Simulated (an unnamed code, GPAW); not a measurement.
# Geometry or basis: what sets the conductance of a Fe chain with one Au atom in line

Wanted: T(E) of a Fe chain with one Au atom in line at a relaxed geometry in two programs, beside the unrelaxed structure.

Main program and level: GPAW 26.7.0 and the unnamed code; unnamed-code plane waves; relaxation of the junction with the lead ends held; PAW set soft_1, in the first sound run; inputs show where later runs differ.

## (1) Set-up

The cell holds 13 atoms: 12 Fe and 1 Au. Cell: a = 9.000 Å, b = 9.000 Å, c = 29.592 Å, α = 90.0°, β = 90.0°, γ = 90.0°. Regions: left lead, 6 atoms (6 Fe); channel, 1 atom (1 Au); right lead, 6 atoms (6 Fe). Vacuum lies along a and b. The structure is stacked along c, and the current runs across the ab planes.

Structure file:

```cif
data_structure
_symmetry_space_group_name_H-M 'P 1'
_symmetry_Int_Tables_number 1
_cell_length_a 9.0000
_cell_length_b 9.0000
_cell_length_c 29.5922
_cell_angle_alpha 90.000
_cell_angle_beta 90.000
_cell_angle_gamma 90.000
_cell_volume 2396.97
loop_
_atom_site_label
_atom_site_type_symbol
_atom_site_fract_x
_atom_site_fract_y
_atom_site_fract_z
_atom_site_occupancy
Fe1 Fe 0.50000 0.50000 0.03819 1
Fe2 Fe 0.50000 0.50000 0.11456 1
Fe3 Fe 0.50000 0.50000 0.19093 1
Fe4 Fe 0.50000 0.50000 0.26730 1
Fe5 Fe 0.50609 0.48974 0.34464 1
Fe6 Fe 0.50023 0.50439 0.42043 1
Au7 Au 0.50609 0.50011 0.49948 1
Fe8 Fe 0.50193 0.50144 0.57960 1
Fe9 Fe 0.49918 0.50240 0.65704 1
Fe10 Fe 0.50000 0.50000 0.73270 1
Fe11 Fe 0.50000 0.50000 0.80907 1
Fe12 Fe 0.50000 0.50000 0.88544 1
Fe13 Fe 0.50000 0.50000 0.96181 1
```

## (2) Relaxation

Transmission follows bond lengths closely, so the atoms between the held lead ends are relaxed first, from a slightly shaken start that lets symmetry break.

Input file input.yaml:

```yaml
crystal:
  lattice:
    - [9.0, 0.0, 0.0]
    - [0.0, 9.0, 0.0]
    - [0.0, 0.0, 29.5922]
  atoms:
    - { symbol: Fe, position: [0.5, 0.5, 0.0381857381], spin: 3.0 }
    - { symbol: Fe, position: [0.5, 0.5, 0.1145572144], spin: 3.0 }
    - { symbol: Fe, position: [0.5, 0.5, 0.1909286907], spin: 3.0 }
    - { symbol: Fe, position: [0.5, 0.5, 0.2673001669], spin: 3.0 }
    - { symbol: Fe, position: [0.5060891885, 0.4897388936, 0.3446429099], spin: 3.0 }
    - { symbol: Fe, position: [0.5002321241, 0.5043941667, 0.4204340629], spin: 3.0 }
    - { symbol: Au, position: [0.5060908621, 0.5001058125, 0.4994766566] }
    - { symbol: Fe, position: [0.5019349497, 0.5014403562, 0.5795951237], spin: 3.0 }
    - { symbol: Fe, position: [0.4991756539, 0.5023981356, 0.6570423787], spin: 3.0 }
    - { symbol: Fe, position: [0.5, 0.5, 0.7326998331], spin: 3.0 }
    - { symbol: Fe, position: [0.5, 0.5, 0.8090713093], spin: 3.0 }
    - { symbol: Fe, position: [0.5, 0.5, 0.8854427856], spin: 3.0 }
    - { symbol: Fe, position: [0.5, 0.5, 0.9618142619], spin: 3.0 }
magnetization:
  spin_polarized: true
kpoints:
  mp_grid: { grid: [1, 1, 3] }
hamiltonian:
  xc: pbe
  pseudopotentials: { kind: paw, paw: { folder: soft_1 } }
scf:
  occupations: { method: fermi_dirac, width: 0.1 }
relax:
  f_tol: 0.03
  max_steps: 80
  constraints: [{ sites: [0, 1, 2, 3, 9, 10, 11, 12] }]
```

The run is started by

```sh
$ dft run input.yaml --threads 4 --pin off --max-ram 8192MiB --backend cpu --events-out ev --progress --plain --runs-dir out
```

Numbers of over 12 decimals in the logs are rounded to 6 here.

The program printed:

```text
Engine: dft, x86_64-unknown-linux-gnu
Pseudopotentials: kind: paw
Pseudopotential: Fe, paw, valence charge 16, recommended cutoff 420 eV (normal), soft_1/Fe.paw
Pseudopotential: Au, paw, valence charge 19, recommended cutoff 420 eV (normal), soft_1/Au.paw
Functional definition: PBE
  parameter kappa = 0.804
  parameter beta = 0.066725
  exchange = pbe_x(kappa = kappa, mu = beta*pi^2/3)
  correlation = pbe_c(beta = beta)
Crystal: 13 atoms, lattice volume = 2396.968 Å³
Basis set: ecut = 420 eV, 46839 PW (Γ), exchange–correlation on 128×128×400 points (8 copies of the dense FFT grid, shifted against one another)
Bands: 149, of which v1, the nominal top of the filled ones, is band 106 counted from 1 (105 counted from 0)
Symmetry: 1 space group operations
Space group: P1 (ITA 1), of the structure as read, at distance tolerance 1.3e-4 Å
Magnetic group: BNS 1.1 (UNI 1), of the structure as read, at distance tolerance 1.3e-4 Å
k-points: 2 of 3 (time reversal used)
Non-local potential: Fe, projectors of the file, l = 0: 3, l = 1: 2, l = 2: 3, l = 3: 1
Non-local potential: Au, projectors of the file, l = 0: 3, l = 1: 2, l = 2: 2, l = 3: 1
PAW form: soft (Blöchl's): semilocal exchange-correlation on the pseudo side does not see the compensation charge
PAW one-centre angular grid: Fe, 590 points (default); XC on 64 Gauss nodes
PAW one-centre angular grid: Au, 590 points (default); XC on 64 Gauss nodes
Initial density: superposition of atomic densities (neutral atoms: chi_scale 0, normalization atom)
Starting moments: Σ|m| = 36 μB on 12 of 13 sites
Initial wavefunctions: pseudopotential atomic-orbital guess
Functional: x = pbe(κ = 0.804, μ = 0.219515), c = pbe(β = 0.066725)
SCF iter   1: F=—  HF=-66865.683619 eV  |F-HF|=—  |Δ(HF+E_count)|=         —  Δρ=2.32e-2 (↑2.32e-2 ↓1.49e-2)  dr2=2.02e1  dr2_m=4.81e0  M=41.076 μB ∫|m|=41.111 μB  β_m=0.30  ethr=3.10e-3  ⟨swp⟩=8.5  Hψ=2356  notcnv=0  defer=11
Mixer restart at iter 1: flushing history
preconditioner: auto → LDOS  [metal: Δε(μ)=0.021 eV  Ē_g=3.923 eV  σ=0.100 eV  W_gap=0.05  n_scr=252 (ndim 8)  ℏωp=7.8 eV  f_vac=0.748  D(μ)=37.70/eV (n_scr^D=218)]
spin=Collinear: LDOS preconditioning applied to the charge; magnetization (m = ρ↑ − ρ↓) channel mixes plain (no charge-response kernel on spin).
SCF iter   2: F=—  HF=-66870.758392 eV  |F-HF|=—  |Δ(HF+E_count)|=    5.07e0  Δρ=1.25e-2 (↑1.25e-2 ↓1.15e-2)  dr2=6.08e0  dr2_m=2.33e0  M=41.143 μB ∫|m|=41.192 μB  β_m=0.51  ethr=3.10e-3  ⟨swp⟩=3.0  Hψ=1079  notcnv=0  defer=37
SCF iter   3: F=—  HF=-66876.859850 eV  |F-HF|=—  |Δ(HF+E_count)|=    6.10e0  Δρ=2.76e-3 (↑2.49e-3 ↓2.76e-3)  dr2=2.28e-1  dr2_m=1.10e-1  M=40.788 μB ∫|m|=40.923 μB  β_m=0.58  ethr=2.88e-3  ⟨swp⟩=3.0  Hψ=1117  notcnv=0  defer=32
SCF iter   4: F=—  HF=-66877.580696 eV  |F-HF|=—  |Δ(HF+E_count)|=         —  Δρ=1.35e-3 (↑1.35e-3 ↓1.23e-3)  dr2=7.27e-2  dr2_m=1.31e-2  M=40.571 μB ∫|m|=40.763 μB  β_m=0.58  ethr=1.08e-4  ⟨swp⟩=3.8  Hψ=1232  notcnv=0  defer=23
SCF iter   5: F=—  HF=-66877.632910 eV  |F-HF|=—  |Δ(HF+E_count)|=   5.22e-2  Δρ=7.91e-4 (↑7.28e-4 ↓7.91e-4)  dr2=1.94e-2  dr2_m=5.89e-3  M=40.440 μB ∫|m|=40.649 μB  β_m=0.79  ethr=3.44e-5  ⟨swp⟩=2.2  Hψ=808  notcnv=0  defer=17
SCF iter   6: F=—  HF=-66877.664649 eV  |F-HF|=—  |Δ(HF+E_count)|=   3.17e-2  Δρ=3.90e-4 (↑2.29e-4 ↓3.90e-4)  dr2=5.37e-3  dr2_m=7.05e-4  M=40.308 μB ∫|m|=40.542 μB  β_m=0.76  ethr=9.18e-6  ⟨swp⟩=2.5  Hψ=971  notcnv=0  defer=17
SCF iter   7: F=—  HF=-66877.665496 eV  |F-HF|=—  |Δ(HF+E_count)|=   8.46e-4  Δρ=1.67e-4 (↑1.67e-4 ↓1.41e-4)  dr2=9.58e-4  dr2_m=1.86e-4  M=40.275 μB ∫|m|=40.517 μB  β_m=0.74  ethr=2.54e-6  ⟨swp⟩=2.0  Hψ=1101  notcnv=0  defer=17
SCF iter   8: F=—  HF=-66877.665804 eV  |F-HF|=—  |Δ(HF+E_count)|=   3.09e-4  Δρ=1.07e-4 (↑6.70e-5 ↓1.07e-4)  dr2=1.72e-4  dr2_m=9.44e-5  M=40.291 μB ∫|m|=40.532 μB  β_m=0.87  ethr=4.54e-7  ⟨swp⟩=2.0  Hψ=812  notcnv=0  defer=17
SCF iter   9: F=—  HF=-66877.666075 eV  |F-HF|=—  |Δ(HF+E_count)|=   2.70e-4  Δρ=9.66e-5 (↑2.22e-5 ↓9.66e-5)  dr2=7.49e-5  dr2_m=5.23e-5  M=40.297 μB ∫|m|=40.540 μB  β_m=0.94  ethr=8.13e-8  ⟨swp⟩=2.0  Hψ=969  notcnv=0  defer=17
SCF iter  10: F=—  HF=-66877.666397 eV  |F-HF|=—  |Δ(HF+E_count)|=   3.22e-4  Δρ=1.09e-4 (↑1.72e-5 ↓1.09e-4)  dr2=6.04e-5  dr2_m=6.96e-5  M=40.297 μB ∫|m|=40.542 μB  β_m=0.97  ethr=3.55e-8  ⟨swp⟩=2.0  Hψ=1078  notcnv=0  defer=17
SCF iter  11: F=—  HF=-66877.666665 eV  |F-HF|=—  |Δ(HF+E_count)|=   2.69e-4  Δρ=1.25e-4 (↑8.08e-6 ↓1.25e-4)  dr2=6.61e-5  dr2_m=9.00e-5  M=40.296 μB ∫|m|=40.540 μB  β_m=0.35  ethr=2.86e-8  ⟨swp⟩=2.0  Hψ=1028  notcnv=0  defer=17
SCF iter  12: F=-66877.667391 eV  HF=-66877.667186 eV  |F-HF|=2.05e-4  |Δ(HF+E_count)|=   5.20e-4  Δρ=1.50e-4 (↑1.04e-5 ↓1.50e-4)  dr2=9.00e-5  dr2_m=1.31e-4  M=40.295 μB ∫|m|=40.541 μB  β_m=0.48  ethr=2.86e-8  ⟨swp⟩=2.0  Hψ=1078  notcnv=0  defer=17
SCF iter  13: F=-66877.668775 eV  HF=-66877.668434 eV  |F-HF|=3.40e-4  |Δ(HF+E_count)|=   1.25e-3  Δρ=1.93e-4 (↑7.99e-6 ↓1.93e-4)  dr2=1.51e-4  dr2_m=2.15e-4  M=40.294 μB ∫|m|=40.539 μB  β_m=0.63  ethr=2.86e-8  ⟨swp⟩=2.5  Hψ=1098  notcnv=0  defer=17
SCF iter  14: F=-66877.672030 eV  HF=-66877.671527 eV  |F-HF|=5.04e-4  |Δ(HF+E_count)|=   3.09e-3  Δρ=2.45e-4 (↑1.06e-5 ↓2.45e-4)  dr2=3.14e-4  dr2_m=3.48e-4  M=40.289 μB ∫|m|=40.535 μB  β_m=1.00  ethr=2.86e-8  ⟨swp⟩=3.0  Hψ=1243  notcnv=0  defer=17
SCF iter  15: F=-66877.666986 eV  HF=-66877.666826 eV  |F-HF|=1.60e-4  |Δ(HF+E_count)|=   4.70e-3  Δρ=1.40e-4 (↑1.46e-5 ↓1.40e-4)  dr2=9.11e-5  dr2_m=1.12e-4  M=40.296 μB ∫|m|=40.540 μB  β_m=1.00  ethr=2.86e-8  ⟨swp⟩=3.0  Hψ=1400  notcnv=0  defer=17  recentre
SCF iter  16: F=-66877.677111 eV  HF=-66877.676870 eV  |F-HF|=2.41e-4  |Δ(HF+E_count)|=   1.00e-2  Δρ=2.07e-4 (↑4.76e-5 ↓2.07e-4)  dr2=4.39e-4  dr2_m=2.63e-4  M=40.279 μB ∫|m|=40.523 μB  β_m=1.00  ethr=2.86e-8  ⟨swp⟩=3.5  Hψ=1629  notcnv=0  defer=17
SCF iter  17: F=-66877.677876 eV  HF=-66877.677816 eV  |F-HF|=6.00e-5  |Δ(HF+E_count)|=   9.46e-4  Δρ=1.26e-4 (↑2.22e-5 ↓1.26e-4)  dr2=1.63e-4  dr2_m=8.87e-5  M=40.276 μB ∫|m|=40.516 μB  β_m=1.00  ethr=2.86e-8  ⟨swp⟩=3.0  Hψ=1391  notcnv=0  defer=17
SCF iter  18: F=-66877.676436 eV  HF=-66877.676134 eV  |F-HF|=3.02e-4  |Δ(HF+E_count)|=   1.68e-3  Δρ=2.16e-4 (↑1.52e-5 ↓2.16e-4)  dr2=3.00e-4  dr2_m=2.58e-4  M=40.283 μB ∫|m|=40.524 μB  β_m=1.00  ethr=2.86e-8  ⟨swp⟩=2.8  Hψ=1226  notcnv=0  defer=17  recentre
[...]
relax step   8: F+E_penalty+E_count = -66878.21638321 eV  Δ(F+E_penalty+E_count) = -8.560e-3 eV  max|allowed force component| = 3.732e-2 eV/Å  Δτ_max = 0.1735 Å  (23 SCF iters, accepted)
relax step   9: F+E_penalty+E_count = -66878.21902471 eV  Δ(F+E_penalty+E_count) = -2.641e-3 eV  max|allowed force component| = 6.170e-2 eV/Å  Δτ_max = 0.1958 Å  (16 SCF iters, accepted)
relax step  10: F+E_penalty+E_count = -66878.22018908 eV  Δ(F+E_penalty+E_count) = -1.164e-3 eV  max|allowed force component| = 2.523e-2 eV/Å  Δτ_max = 0.0270 Å  (7 SCF iters, dr2 threshold 2.03e-6 eV, accepted)
relax step  11: F+E_penalty+E_count = -66878.22019145 eV  Δ(F+E_penalty+E_count) = -2.369e-6 eV  max|allowed force component| = 2.508e-2 eV/Å  Δτ_max = 0.0000 Å  (5 SCF iters, accepted)
relax step  12: F+E_penalty+E_count = -66878.22041089 eV  Δ(F+E_penalty+E_count) = -2.194e-4 eV  max|allowed force component| = 1.010e-2 eV/Å  Δτ_max = 0.0382 Å  (12 SCF iters, accepted)
SCF iter   1: F=—  HF=-66878.214027 eV  |F-HF|=—  |Δ(HF+E_count)|=         —  Δρ=9.77e-4 (↑3.59e-4 ↓9.77e-4)  dr2=1.53e-2  dr2_m=6.99e-3  M=39.847 μB ∫|m|=40.498 μB  β_m=0.30  ethr=3.32e-5  ⟨swp⟩=3.5  Hψ=1528  notcnv=0  defer=15
preconditioner: auto → LDOS  [metal: Δε(μ)=0.023 eV  Ē_g=4.038 eV  σ=0.100 eV  W_gap=0.06  n_scr=252 (ndim 8)  ℏωp=7.8 eV  f_vac=0.767  D(μ)=26.71/eV (n_scr^D=104)]
spin=Collinear: LDOS preconditioning applied to the charge; magnetization (m = ρ↑ − ρ↓) channel mixes plain (no charge-response kernel on spin).
SCF iter   2: F=—  HF=-66878.216248 eV  |F-HF|=—  |Δ(HF+E_count)|=   2.22e-3  Δρ=6.64e-4 (↑2.45e-4 ↓6.64e-4)  dr2=5.74e-3  dr2_m=3.47e-3  M=39.844 μB ∫|m|=40.498 μB  β_m=0.55  ethr=7.25e-6  ⟨swp⟩=1.2  Hψ=689  notcnv=0  defer=15
SCF iter   3: F=—  HF=-66878.220168 eV  |F-HF|=—  |Δ(HF+E_count)|=   3.92e-3  Δρ=1.25e-4 (↑8.16e-5 ↓1.25e-4)  dr2=2.43e-4  dr2_m=1.79e-4  M=39.842 μB ∫|m|=40.495 μB  β_m=0.60  ethr=2.72e-6  ⟨swp⟩=2.0  Hψ=1129  notcnv=0  defer=15
SCF iter   4: F=—  HF=-66878.220503 eV  |F-HF|=—  |Δ(HF+E_count)|=   3.35e-4  Δρ=4.51e-5 (↑3.20e-5 ↓4.51e-5)  dr2=4.65e-5  dr2_m=2.15e-5  M=39.842 μB ∫|m|=40.496 μB  β_m=0.67  ethr=1.15e-7  ⟨swp⟩=2.0  Hψ=1125  notcnv=0  defer=15
SCF iter   5: F=—  HF=-66878.220562 eV  |F-HF|=—  |Δ(HF+E_count)|=   5.99e-5  Δρ=2.35e-5 (↑1.59e-5 ↓2.35e-5)  dr2=2.06e-5  dr2_m=3.25e-6  M=39.842 μB ∫|m|=40.495 μB  β_m=0.66  ethr=2.20e-8  ⟨swp⟩=2.0  Hψ=1068  notcnv=0  defer=15
SCF iter   6: F=—  HF=-66878.220570 eV  |F-HF|=—  |Δ(HF+E_count)|=   7.93e-6  Δρ=8.98e-6 (↑4.96e-6 ↓8.98e-6)  dr2=1.25e-6  dr2_m=7.58e-7  M=39.842 μB ∫|m|=40.495 μB  β_m=0.83  ethr=9.74e-9  ⟨swp⟩=2.0  Hψ=1021  notcnv=0  defer=15
SCF iter   7: F=—  HF=-66878.220574 eV  |F-HF|=—  |Δ(HF+E_count)|=   3.29e-6  Δρ=4.22e-6 (↑2.05e-6 ↓4.22e-6)  dr2=4.67e-7  dr2_m=1.18e-7  M=39.842 μB ∫|m|=40.495 μB  β_m=0.89  ethr=5.95e-10  ⟨swp⟩=2.5  Hψ=1062  notcnv=0  defer=15
SCF iter   8: F=—  HF=-66878.220574 eV  |F-HF|=—  |Δ(HF+E_count)|=   3.73e-7  Δρ=3.00e-6 (↑1.34e-6 ↓3.00e-6)  dr2=2.77e-7  dr2_m=4.61e-8  M=39.842 μB ∫|m|=40.495 μB  β_m=0.88  ethr=2.21e-10  ⟨swp⟩=2.0  Hψ=1028  notcnv=0  defer=15
SCF iter   9: F=—  HF=-66878.220574 eV  |F-HF|=—  |Δ(HF+E_count)|=   4.60e-8  Δρ=1.77e-6 (↑7.10e-7 ↓1.77e-6)  dr2=5.27e-8  dr2_m=1.98e-8  M=39.842 μB ∫|m|=40.495 μB  β_m=0.94  ethr=1.31e-10  ⟨swp⟩=2.0  Hψ=978  notcnv=0  defer=15
SCF iter  10: F=—  HF=-66878.220574 eV  |F-HF|=—  |Δ(HF+E_count)|=   8.97e-8  Δρ=2.22e-6 (↑4.81e-7 ↓2.22e-6)  dr2=2.14e-7  dr2_m=2.28e-8  M=39.842 μB ∫|m|=40.495 μB  β_m=0.97  ethr=2.50e-11  ⟨swp⟩=2.0  Hψ=1072  notcnv=0  defer=15
SCF iter  11: F=-66878.220574 eV  HF=-66878.220574 eV  |F-HF|=6.18e-8  |Δ(HF+E_count)|=   4.81e-8  Δρ=1.37e-6 (↑3.60e-7 ↓1.37e-6)  dr2=7.64e-8  dr2_m=9.28e-9  M=39.842 μB ∫|m|=40.495 μB  ethr=2.50e-11  ⟨swp⟩=2.0  Hψ=1754  notcnv=0
SCF 13 converged in 11 iterations: F = -66878.220574 eV  dr2 = 7.64e-8
relax step  13: F+E_penalty+E_count = -66878.22057414 eV  Δ(F+E_penalty+E_count) = -1.633e-4 eV  max|allowed force component| = 9.226e-3 eV/Å  Δτ_max = 0.0333 Å  (11 SCF iters, accepted)
an SCF from ferrimagnetic starting moments (3.08, 3.10, 3.08, 3.06, 3.00, 3.17, 0.00, -3.21, -3.15, 3.20, 3.10, 3.08, 3.11 Bohr magnetons, atom by atom) was not made, so that it is not known whether that order lies lower: the deck asks for what bars it, or types moments that do (magnetization.spin_polarized, in the input reference, names some of the keys), or the run goes by scf.lower_state_search: light, the default, which as a rule tries one only behind a close that has lost an order of both signs, or on which an open d or half-filled 4f shell of a PAW file has lost a moment that was set nearer to Hund's than to what is left; [rest of the remark cut]
SCF converged after 11 iterations
Magnetization: 39.8417 μB (125.4209 up, 85.5791 down)
Absolute magnetization: 40.4990 μB (∫|ρ↑−ρ↓|, with the PAW one-centre terms)
Spin contamination: 0.3493 ħ² per cell (⟨S²⟩ above its minimum at these occupations)
Per-site moments (μB) at R_I (Å): [(2.946008, 0.932250), (2.962126, 0.932250), (2.941183, 0.932250), (2.917560, 0.932250), (2.757369, 0.892309), (2.972188, 0.892309), (0.054945, 1.065682), (3.008488, 0.886665), (2.945819, 0.886665), (3.036959, 0.932250), (2.966657, 0.932250), (2.944713, 0.932250), (2.966513, 0.932250)]
Free energy (F): -66878.220574 eV
Harris-Foulkes:  -66878.220574 eV  (|F-HF|=6.18e-8)
Internal energy: -66877.348587 eV  (E = F + TS)
E sigma→0 (E₀):  -66877.784581 eV
Entropy (-TS):   -0.871987 eV (-67.076 meV/atom)
Fermi energy:    -2.503993 eV
--- Per-component energies (eV) ---
  E_band       = -7209.727452
  E_kinetic    = 4496.387658
  E_local      = -82301.319454  (includes V_loc(G=0)·N_el)
  E_nonlocal   = 3684.067810
  E_hartree    = 36617.117729
  E_xc         = -1483.589892
  E_vxc        = -1884.505075  (∫ρ·V_xc dr)
  E_paw        = -26395.161695  (= ΣΔE_a)
  E_vpaw       = -4438.587195  (= ΣTr[D̂ρ^β])
  E_aug_tail   = -0.010824  (compensation charges beyond the density's cutoff)
  E_ewald      = -1494.839920
  E_smearing   = -0.871987  (= −TS)
  E_closure    = 0.000000  (closes the sum)
  Σ components = -66878.220574   (vs F -66878.220574, Δ=0.00e0)
--- Forces (eV/Å), atoms counted from 1 ---
  atom   1  Fe     0.01343881    -0.01790233     0.01676678
  atom   2  Fe    -0.01696132     0.02491126    -0.12009644
  atom   3  Fe     0.04900149    -0.07754321     0.31563979
  atom   4  Fe    -0.05778806     0.08437962     0.38448120
  atom   5  Fe     0.00527471    -0.00408680    -0.00266331
  atom   6  Fe    -0.00114731     0.00310417     0.00922600
  atom   7  Au     0.00071900    -0.00004743     0.00128523
  atom   8  Fe     0.00030352    -0.00064518    -0.00566752
  atom   9  Fe    -0.00004523     0.00098361     0.00158162
  atom  10  Fe     0.00829412    -0.01443936     0.01240036
  atom  11  Fe    -0.00164763     0.00185648    -0.83436945
  atom  12  Fe     0.00367627    -0.00433654     0.24406477
  atom  13  Fe    -0.00304829     0.00367701    -0.02264616
  max |Σ_I F_I| component: 8.87e-5 eV/Å
--- Relaxed structure (13 steps of the walk, 13 accepted, 0 SCFs on fresh bases) ---
  F+E_penalty+E_count = -66878.22057414 eV   max|allowed force component| = 9.226e-3 eV/Å
  atoms:
    - { symbol: Fe, position: [0.5, 0.5, 0.0381857381] }
    - { symbol: Fe, position: [0.5, 0.5, 0.1145572144] }
    - { symbol: Fe, position: [0.5, 0.5, 0.1909286907] }
    - { symbol: Fe, position: [0.5, 0.5, 0.2673001669] }
    - { symbol: Fe, position: [0.583424, 0.372516, 0.330009] }
    - { symbol: Fe, position: [0.513203, 0.477861, 0.392145] }
    - { symbol: Au, position: [0.518113, 0.470273, 0.479404] }
    - { symbol: Fe, position: [0.506144, 0.489223, 0.568299] }
    - { symbol: Fe, position: [0.505469, 0.490532, 0.640934] }
    - { symbol: Fe, position: [0.5, 0.5, 0.7326998331] }
    - { symbol: Fe, position: [0.5, 0.5, 0.8090713093] }
    - { symbol: Fe, position: [0.5, 0.5, 0.885443] }
    - { symbol: Fe, position: [0.5, 0.5, 0.961814] }
```

Run time: 20 min. Hardware: 4 threads of Intel Xeon Platinum 8259CL at 2.50GHz (Skylake/Cascade Lake), shared host; peak memory 5.4 GiB; 61 min of CPU time.

Relaxation path:

| step | energy less that of the first step (eV) | largest force component (eV/Å) |
| --- | --- | --- |
| 1 | 0.0000 | 1.7064 |
| 2 | -0.1523 | 0.7653 |
| 3 | -0.2784 | 0.4157 |
| 4 | -0.3754 | 0.2110 |
| 5 | -0.4551 | 0.2691 |
| 6 | -0.5047 | 0.1486 |
| 7 | -0.5292 | 0.0511 |
| 8 | -0.5378 | 0.0373 |
| 9 | -0.5404 | 0.0617 |
| 10 | -0.5416 | 0.0252 |
| 11 | -0.5416 | 0.0251 |
| 12 | -0.5418 | 0.0101 |
| 13 | -0.5420 | 0.0092 |

The atoms that moved most (Å):

| atom | dx | dy | dz | length |
| --- | --- | --- | --- | --- |
| Fe5 | 0.696 | -1.055 | -0.433 | 1.336 |
| Fe6 | 0.117 | -0.239 | -0.837 | 0.878 |
| Au7 | 0.108 | -0.268 | -0.594 | 0.661 |
| Fe9 | 0.057 | -0.107 | -0.477 | 0.492 |
| Fe8 | 0.038 | -0.110 | -0.334 | 0.354 |

Final coordinates:

```cif
data_structure
_symmetry_space_group_name_H-M 'P 1'
_symmetry_Int_Tables_number 1
_cell_length_a 9.0000
_cell_length_b 9.0000
_cell_length_c 29.5922
_cell_angle_alpha 90.000
_cell_angle_beta 90.000
_cell_angle_gamma 90.000
_cell_volume 2396.97
loop_
_atom_site_label
_atom_site_type_symbol
_atom_site_fract_x
_atom_site_fract_y
_atom_site_fract_z
_atom_site_occupancy
Fe1 Fe 0.50000 0.50000 0.03819 1
Fe2 Fe 0.50000 0.50000 0.11456 1
Fe3 Fe 0.50000 0.50000 0.19093 1
Fe4 Fe 0.50000 0.50000 0.26730 1
Fe5 Fe 0.58342 0.37252 0.33001 1
Fe6 Fe 0.51320 0.47786 0.39214 1
Au7 Au 0.51811 0.47027 0.47940 1
Fe8 Fe 0.50614 0.48922 0.56830 1
Fe9 Fe 0.50547 0.49053 0.64093 1
Fe10 Fe 0.50000 0.50000 0.73270 1
Fe11 Fe 0.50000 0.50000 0.80907 1
Fe12 Fe 0.50000 0.50000 0.88544 1
Fe13 Fe 0.50000 0.50000 0.96181 1
```

Numbers from this step:

| Quantity | Value |
| --- | --- |
| free energy | -66878.2206 eV |
| smearing term TS | 0.8720 eV |
| magnetization | 39.84 μB |
| absolute magnetization | 40.50 μB |
| symmetry operations | 1 |

Site moment by atom:

| atom | site moment (μB) |
| --- | --- |
| Fe1 | 2.95 |
| Fe2 | 2.96 |
| Fe3 | 2.94 |
| Fe4 | 2.92 |
| Fe5 | 2.76 |
| Fe6 | 2.97 |
| Au7 | 0.05 |
| Fe8 | 3.01 |
| Fe9 | 2.95 |
| Fe10 | 3.04 |
| Fe11 | 2.97 |
| Fe12 | 2.94 |
| Fe13 | 2.97 |

The relaxation lowered the energy of the cell by 0.542 eV.

(Part 1 of 4 ends here.)

[Logs are printed without paths, hosts, clocks, repeated set-up lines and the standing remarks that a program may print on its own settings, such as how far it seeks lower states.]

[Hosts, paths, dates, database ids (printed as entryN), source tags and the programs' standing remarks are cut or masked in the printed files.]
